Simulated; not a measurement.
# Mg2C (model cell, started as cuprite): phonon inputs changed

Aim: a phonon run on Mg2C (model cell, started as cuprite) at the usual settings, then tests of other inputs against it.

Program: an electronic-structure code. Level of theory: DFT PBE, scalar-relativistic, plane waves, PAW. Results are calculated unless marked as measured.

The structure was built from a prototype and need not be the compound's stable phase.

## (1) Set-up

It takes space group Pn-3m (No. 224, cubic). Conventional cell: a = 4.839 Å, b = 4.839 Å, c = 4.839 Å, α = 90.00°, β = 90.00°, γ = 90.00°. Nearest to C lie 4 Mg at 2.10 Å. Nearest to Mg lie 2 C at 2.10 Å. Farther neighbours are not listed.

## (2) Phonons on a q mesh

The cell comes from relaxations at this level that are not shown. Stability and thermal properties need the whole zone. Linear response on a 2×2×2 q mesh gives force constants as far as a supercell of that size would.

The input, input.yaml:

```yaml
crystal:
  lattice:
    - [4.8390002607, 0.0, 0.0]
    - [0.0, 4.8390002607, 0.0]
    - [0.0, 0.0, 4.8390002607]
  atoms:
    - { symbol: C, position: [0.0, 0.0, 0.0] }
    - { symbol: C, position: [0.5, 0.5, 0.5] }
    - { symbol: Mg, position: [0.25, 0.25, 0.25] }
    - { symbol: Mg, position: [0.75, 0.75, 0.25] }
    - { symbol: Mg, position: [0.75, 0.25, 0.75] }
    - { symbol: Mg, position: [0.25, 0.75, 0.75] }
kpoints:
  mp_grid: { grid: [6, 6, 6] }
hamiltonian:
  xc: pbe
scf:
  occupations: { method: methfessel_paxton, width: 0.15 }
output:
  eigenvalues: true
phonons:
  method: dfpt
  qmesh: [2, 2, 2]
  temperatures: { t_max: 1000, t_step: 50 }
  qpath:
    path:
      - [[0.0, 0.0, 0.0], [0.0, 0.5, 0.0], [0.5, 0.5, 0.0], [0.0, 0.0, 0.0], [0.5, 0.5, 0.5], [0.0, 0.5, 0.0]]
      - [[0.5, 0.5, 0.5], [0.5, 0.5, 0.0]]
    npoints: 10
```

Run with:

```console
> dft run input.yaml --threads 8 --pin off --max-ram 14336MiB --backend cpu --events-out ev --progress --plain --runs-dir out
```

Numbers of over 12 decimals in the logs are rounded to 6 here.

Output:

```text
Warning: phonons: the dynamical matrix that this run interpolates holds no multipole term above the dipole-dipole one, and a site of this crystal is no centre of inversion, so its interpolated transverse optical and acoustic branches and sound speeds can stay off near Gamma, and the density of states and the thermodynamics with them. What a run solves at a wave vector of phonons.qpoints, Gamma apart, where the deck admits one, is free of this, and under fd what a larger phonons.supercell samples
Engine: dft, aarch64-unknown-linux-gnu
Pseudopotentials: kind: paw
Pseudopotential: C, paw, valence charge 4, recommended cutoff 420 eV (normal), C.paw
Pseudopotential: Mg, paw, valence charge 10, recommended cutoff 420 eV (normal), Mg.paw
Functional definition: PBE
  parameter kappa = 0.804
  parameter beta = 0.066725
  exchange = pbe_x(kappa = kappa, mu = beta*pi^2/3)
  correlation = pbe_c(beta = beta)
Crystal: 6 atoms, lattice volume = 113.310 Å³
Basis set: ecut = 420 eV, 2205 PW (Γ), exchange–correlation on 72×72×72 points (8 copies of the dense FFT grid, shifted against one another)
Bands: 30, of which v1, the nominal top of the filled ones, is band 24 counted from 1 (23 counted from 0)
Symmetry: 48 space group operations
k-points: 20 of 216
Non-local potential: C, projectors of the file, l = 0: 2, l = 1: 2, l = 2: 1
Non-local potential: Mg, projectors of the file, l = 0: 3, l = 1: 2, l = 2: 1
PAW form: soft (Blöchl's): semilocal exchange-correlation on the pseudo side does not see the compensation charge
PAW one-centre angular grid: C, 110 points (default); XC on 64 Gauss nodes
PAW one-centre angular grid: Mg, 110 points (default); XC on 64 Gauss nodes
Initial density: superposition of atomic densities (neutral atoms: chi_scale 0, normalization atom), corrected by the library's trained network
Initial wavefunctions: pseudopotential atomic-orbital guess
Functional: x = pbe(κ = 0.804, μ = 0.219515), c = pbe(β = 0.066725)
SCF iter   1: F=—  HF=-8193.225032 eV  |F-HF|=—  |Δ(HF+E_count)|=         —  Δρ=3.14e-3  dr2=2.16e-2  ethr=1.77e-3  ⟨swp⟩=5.9  Hψ=2698  notcnv=0
preconditioner: auto → Resta (q_TF=auto, 2.364 Å⁻¹)  ε∞=5.3  [insulator: Δε(μ)=0.747 eV  Ē_g=6.692 eV  σ=0.150 eV  W_gap=0.58  n_scr=26 (ndim 8)  ℏωp=14.0 eV  f_vac=0.000  D(μ)=0.52/eV (n_scr^D=0)  ε∞_Penn≈5.3]
SCF iter   2: F=—  HF=-8193.222003 eV  |F-HF|=—  |Δ(HF+E_count)|=   3.03e-3  S|Δr|=    0.00e0  Δρ=1.29e-3  dr2=3.86e-3  ethr=4.50e-5  ⟨swp⟩=1.2  Hψ=781  notcnv=0  defer=1
SCF iter   3: F=—  HF=-8193.221439 eV  |F-HF|=—  |Δ(HF+E_count)|=   5.65e-4  S|Δr|=    0.00e0  Δρ=2.35e-4  dr2=7.76e-5  ethr=8.04e-6  ⟨swp⟩=2.0  Hψ=700  notcnv=0  defer=1
SCF iter   4: F=—  HF=-8193.221426 eV  |F-HF|=—  |Δ(HF+E_count)|=   1.24e-5  S|Δr|=    0.00e0  Δρ=4.09e-5  dr2=2.46e-6  ethr=1.62e-7  ⟨swp⟩=2.0  Hψ=694  notcnv=0  defer=1
SCF iter   5: F=—  HF=-8193.221426 eV  |F-HF|=—  |Δ(HF+E_count)|=   2.20e-7  S|Δr|=    0.00e0  Δρ=8.17e-6  dr2=5.86e-8  ethr=5.12e-9  ⟨swp⟩=2.0  Hψ=683  notcnv=0  defer=1
SCF iter   6: F=—  HF=-8193.221426 eV  |F-HF|=—  |Δ(HF+E_count)|=   6.70e-8  S|Δr|=    0.00e0  Δρ=1.36e-6  dr2=1.66e-9  ethr=1.22e-10  ⟨swp⟩=2.0  Hψ=726  notcnv=0  defer=1
SCF iter   7: F=—  HF=-8193.221426 eV  |F-HF|=—  |Δ(HF+E_count)|=   1.53e-9  S|Δr|=    0.00e0  Δρ=5.39e-7  dr2=1.60e-10  ethr=3.46e-12  ⟨swp⟩=2.0  Hψ=1047  notcnv=0  defer=1
SCF iter   8: F=—  HF=-8193.221426 eV  |F-HF|=—  |Δ(HF+E_count)|=  5.46e-12  S|Δr|=    0.00e0  Δρ=1.05e-7  dr2=1.02e-11  ethr=1.00e-12  ⟨swp⟩=2.0  Hψ=930  notcnv=0  defer=1
SCF iter   9: F=-8193.221426 eV  HF=-8193.221426 eV  |F-HF|=1.82e-12  |Δ(HF+E_count)|=  1.09e-11  S|Δr|=    0.00e0  Δρ=1.51e-8  dr2=1.52e-13  ethr=1.00e-12  ⟨swp⟩=8.8  Hψ=2723  notcnv=0
SCF 1 converged in 9 iterations: F = -8193.221426 eV  dr2 = 1.52e-13
  greatest PAW one-centre occupation: 1.000 electrons in one spin orbital (limit 2), on the Mg atom at site 5 (counted from 0), in its partial waves of l = 0
Initial density: read from a saved state, or passed on in memory by an earlier SCF of this step, an earlier step, the calling program or the single point that the run made first
iter 1 solved again at ethr=2.28e-9 eV; its pass at ethr=3.10e-3 eV (dr2=1.09e-6 eV) is discarded
SCF iter   1: F=—  HF=-8193.221426 eV  |F-HF|=—  |Δ(HF+E_count)|=         —  Δρ=1.26e-7  dr2=1.62e-11  ethr=2.28e-9  ⟨swp⟩=4.1  Hψ=4597  notcnv=0
preconditioner: auto → Resta (q_TF=auto, 2.364 Å⁻¹)  ε∞=5.4  [insulator: Δε(μ)=0.734 eV  Ē_g=6.662 eV  σ=0.150 eV  W_gap=0.58  n_scr=26 (ndim 8)  ℏωp=14.0 eV  f_vac=0.000  D(μ)=0.51/eV (n_scr^D=0)  ε∞_Penn≈5.4]
SCF iter   2: F=-8193.221426 eV  HF=-8193.221426 eV  |F-HF|=3.64e-12  |Δ(HF+E_count)|=   6.86e-8  S|Δr|=    0.00e0  Δρ=6.01e-8  dr2=4.20e-12  ethr=1.00e-12  ⟨swp⟩=3.4  Hψ=2285  notcnv=0
SCF 2 converged in 2 iterations: F = -8193.221426 eV  dr2 = 4.20e-12
k-points: 40 of 216 (irreducible under 8 space group operations, time reversal used)
iter 1 solved again at ethr=6.98e-10 eV; its pass at ethr=3.10e-3 eV (dr2=3.35e-7 eV) is discarded
SCF iter   1: F=—  HF=-8193.222385 eV  |F-HF|=—  |Δ(HF+E_count)|=         —  Δρ=1.24e-5  dr2=3.40e-7  ethr=6.98e-10  ⟨swp⟩=4.0  Hψ=8575  notcnv=0  defer=154
preconditioner: auto → Resta (q_TF=auto, 2.364 Å⁻¹)  ε∞=5.4  [insulator: Δε(μ)=0.000 eV  Ē_g=6.665 eV  n_scr=26 (ndim 8)  ℏωp=14.0 eV  f_vac=0.000  ε∞_Penn≈5.4]
SCF iter   2: F=—  HF=-8193.222385 eV  |F-HF|=—  |Δ(HF+E_count)|=   7.04e-8  Δρ=2.02e-6  dr2=3.00e-9  ethr=6.98e-10  ⟨swp⟩=2.0  Hψ=1432  notcnv=0  defer=154
SCF iter   3: F=—  HF=-8193.222385 eV  |F-HF|=—  |Δ(HF+E_count)|=   1.31e-9  Δρ=1.05e-6  dr2=1.19e-9  ethr=1.00e-12  ⟨swp⟩=8.3  Hψ=4341  notcnv=0
SCF iter   4: F=—  HF=-8193.222385 eV  |F-HF|=—  |Δ(HF+E_count)|=  1.27e-10  Δρ=3.88e-7  dr2=1.81e-10  ethr=2.48e-12  ⟨swp⟩=1.1  Hψ=1130  notcnv=0
SCF iter   5: F=-8193.222385 eV  HF=-8193.222385 eV  |F-HF|=3.64e-12  |Δ(HF+E_count)|=  9.09e-12  Δρ=7.15e-8  dr2=8.06e-12  ethr=1.00e-12  ⟨swp⟩=2.0  Hψ=2321  notcnv=0
WARN: a fill by count may have filled part of one level: at k-index 0 the highest filled band, 4.425089 eV, and the lowest empty band, 4.425089 eV, stand 8.882e-16 eV apart, within the solve's uncertainty, 1.000e-5 eV. If they are one level, whatever splits it, however little, can move the result. A smearing (`scf.occupations.method` with a `width`) well over the split that the run's distortions make, where the deck  [...]
SCF 3 converged in 5 iterations: F = -8193.222385 eV  dr2 = 8.06e-12
  greatest PAW one-centre occupation: 1.000 electrons in one spin orbital (limit 2), on the Mg atom at site 4 (counted from 0), in its partial waves of l = 0
NSCF: frozen V_eff on 26 k-points
phonons: the run's symmetry doesn't show that the Born effective charges vanish, and it interpolates frequencies without the dipole-dipole term. In a polar insulator or semiconductor they then lack LO-TO splitting, and the branches near Gamma, sound speeds, density of states, thermodynamics and thermal conductivity can be off. Where the input admits it, phonons.dielectric: true or phonons.non_analytic_term supplies t [...]
NSCF: frozen V_eff on 20 k-points
NSCF: frozen V_eff on 68 k-points
DFPT response loops at q = (0, 0, 0) (fractional): preconditioner auto → Kerker (q_TF=auto, 2.364 Å⁻¹) (partly filled bands, converged f_vac=0.000); β = 1.00, the filter's whole step (`scf.mixing.beta` (0.50) is not read by the response loops under this deck's `scf.mixing.preconditioner`; to damp them name `kerker` or `kerker_dos`, under which they read `scf.mixing.beta`, and type it under 1.00, their step now; both keys bind the ground state too); Broyden in place of MSR1
NSCF: frozen V_eff on 224 k-points
DFPT response loops at q = (0, 0, -0.5) (fractional): mixed as the last ones told, above
NSCF: frozen V_eff on 224 k-points
DFPT response loops at q = (0, -0.5, -0.5) (fractional): mixed as the last ones told, above
NSCF: frozen V_eff on 136 k-points
DFPT response loops at q = (-0.5, -0.5, -0.5) (fractional): mixed as the last ones told, above
SCF converged after 9 iterations
Stability not checked: this state was not tested for a lower state beside it, because cold or Methfessel-Paxton smearing, or corrected tetrahedra, fill the levels in a way that the test cannot read (fill_not_monotonic; see scf.lower_state_search)
Free energy (F): -8193.221426 eV
Harris-Foulkes:  -8193.221426 eV  (|F-HF|=1.82e-12)
Internal energy: -8193.224469 eV  (E = F + TS)
E sigma→0 (E₀):  -8193.222187 eV
Entropy (-TS):   0.003043 eV (0.507 meV/atom)
Fermi energy:    4.438640 eV
Step filling:    the computed levels leave a gap of 0.0000 eV = 0.0 smearing widths at the electron count; against every level under it full and every level over it empty, smearing changes F+E_penalty+E_count by +0.959 meV and its σ→0 estimate by +0.198 meV
--- Per-component energies (eV) ---
  E_band       = -1431.435189
  E_kinetic    = 469.480663
  E_local      = -6912.312260  (includes V_loc(G=0)·N_el)
  E_nonlocal   = 436.608117
  E_hartree    = 2479.757765
  E_xc         = -208.859476
  E_vxc        = -264.411146  (∫ρ·V_xc dr)
  E_paw        = -1365.040582  (= ΣΔE_a)
  E_vpaw       = -120.316066  (= ΣTr[D̂ρ^β])
  E_aug_tail   = -0.000023  (compensation charges beyond the density's cutoff)
  E_ewald      = -3092.858673
  E_smearing   = 0.003043  (= −TS)
  E_closure    = -0.000000  (closes the sum)
  Σ components = -8193.221426   (vs F -8193.221426, Δ=0.00e0)
--- Band table (eV; the first three rows and the last of 20) ---
  k-point 0: bands = [... 20 lower, 2.7626, 3.7169, 4.4248, 4.4248, 4.4248, 5.2066, 5.2066, 10.8813, ... 2 higher]
  k-point 1: bands = [... 20 lower, 2.8711, 3.0440, 4.3227, 4.3227, 5.1589, 5.3703, 5.9322, 9.3099, ... 2 higher]
  k-point 2: bands = [... 20 lower, 3.1737, 3.1737, 4.0258, 4.0258, 5.8619, 6.1107, 6.9723, 7.8327, ... 2 higher]
  k-point 19: bands = [... 20 lower, 2.2150, 2.2828, 2.2828, 2.2828, 8.3439, 8.3439, 8.3439, 8.3877, ... 2 higher]
--- Phonons (Γ-DFPT): 2 representative perturbations + reference (Σ response iterations 6) ---
  ASR residual: 1.288e-5 → 0.000e0 eV/Å²; symmetrization residual: 4.607e-7 eV/Å²
  ASR residual per site (eV/Å²): 5.35e-6 5.35e-6 1.29e-5 1.29e-5 1.29e-5 1.29e-5
  Γ frequencies (cm⁻¹): -54.63 -54.63 -54.63 0.00 0.00 0.00 144.07 144.07 144.07 246.41 246.41 424.11 483.79 483.79 483.79 608.26 608.26 608.26
--- Phonons (arbitrary-q DFPT): 4 irreducible q on the 2×2×2 mesh ---
  q = [0.0000, 0.0000, 0.0000] (star 1, of the zone-centre solve; hermiticity 9.59e-8, symmetrization 8.30e-13): -54.63 -54.63 -54.63 -0.00 0.00 0.00 144.07 144.07 144.07 246.41 246.41 424.11 483.79 483.79 483.79 608.26 608.26 608.26
  q = [0.0000, 0.0000, -0.5000] (star 3, 4 solved perturbations in 284 linear systems a pass and spin channel, the states on 112 of 216 k-point pairs; hermiticity 1.10e-7, symmetrization 3.94e-13): 68.39 68.39 103.27 103.27 146.36 146.36 152.49 152.49 198.79 198.79 258.03 258.03 468.86 468.86 603.33 603.33 613.71 613.71
  q = [0.0000, -0.5000, -0.5000] (star 3, 4 solved perturbations in 284 linear systems a pass and spin channel, the states on 112 of 216 k-point pairs; hermiticity 9.61e-8, symmetrization 1.99e-13): -30.87 -30.87 56.46 56.46 127.36 127.36 173.62 173.62 176.63 176.63 282.75 282.75 511.14 511.14 572.31 572.31 613.12 613.12
  q = [-0.5000, -0.5000, -0.5000] (star 1, 2 solved perturbations in 108 linear systems a pass and spin channel, the states on 68 of 216 k-point pairs; hermiticity 1.15e-7, symmetrization 1.46e-13): -32.40 -32.40 82.97 82.97 82.97 85.05 85.05 85.05 232.33 232.33 232.33 430.83 485.13 485.13 485.13 626.13 626.13 626.13
  sum rule: each row above includes the acoustic sum rule's correction from the zone centre's row sums; it moved no ω² by more than (0.39 cm⁻¹)²
  mesh force constants: q→R imaginary residual 1.98e-17; ASR residual 1.288e-5 → 0.000e0 eV/Å²; symmetrization residual 9.770e-15 eV/Å²
  interpolated dispersion: 62 rows × 18 modes
  density of states and harmonic sums: on the 14×14×14 q-mesh, interpolated from the force constants of a 2×2×2 supercell (no non-analytic term)
  largest difference from the sums on the solved wave vectors: F 3.29e-1 eV, S 4.46e-4 and C_V 1.18e-4 eV/K
  zero-point energy: 0.315808 eV/cell   skipped modes (ω ≤ 0): 64, of them read as no rigid motion or as one in doubt: 61 (3.874e-1 modes/cell left out, lowest -54.63 cm⁻¹)   left out of the sums: 2.16e-2 of the cell's modes: C_V's classical limit lies that fraction below 3 k_B per atom; for a crystal, a wire or a layer, F and S can be off by more, and a phonons.interpolated_qmesh denser along its periods is the remedy for the sampling
```

It took 45 s on 8 threads of Arm Neoverse V1, shared host; peak memory 1.2 GiB.

This step gave:

```
volume per atom                                         : 18.88 Å³
gap on the k-mesh                                       : 0 eV
sum-rule residual before enforcement                    : 1.29e-5 eV/Å²
lowest frequency on the path                            : -54.63 cm⁻¹
point group                                             : m-3m
highest frequency on the path or at a solved wavevector : 626.1 cm⁻¹
highest optical mode at the zone centre (no LO-TO term) : 608.3 cm⁻¹
lowest optical zone-centre mode                         : -54.63 cm⁻¹
lowest mode on the q mesh (acoustic modes at Γ apart)   : -54.63 cm⁻¹
```

Frequencies (cm⁻¹) solved at each irreducible wavevector; negative means imaginary. Frequencies by wavevector, by row:

```
q in reciprocal lattice units  star  mode 1  mode 2  mode 3  mode 4  mode 16  mode 17  mode 18
                        0 0 0     1   -54.6   -54.6   -54.6       0    608.3    608.3    608.3
                     0 0 -0.5     3    68.4    68.4   103.3   103.3    603.3    613.7    613.7
                  0 -0.5 -0.5     3   -30.9   -30.9    56.5    56.5    572.3    613.1    613.1
               -0.5 -0.5 -0.5     1   -32.4   -32.4      83      83    626.1    626.1    626.1
```

Symmetry leaves 4 wavevectors to solve. The lowest mode among them, the acoustic zeros apart, lies at Γ and is imaginary, 54.6i cm⁻¹, so the energy falls along it.

[end of part 1 of 2]

[Logs are printed without paths, hosts, clocks, repeated set-up lines and the standing remarks that a program may print on its own settings, such as how far it seeks lower states.]

[Hosts, paths, dates, database ids (printed as entryN), source tags and the programs' standing remarks are cut or masked in the printed files.]
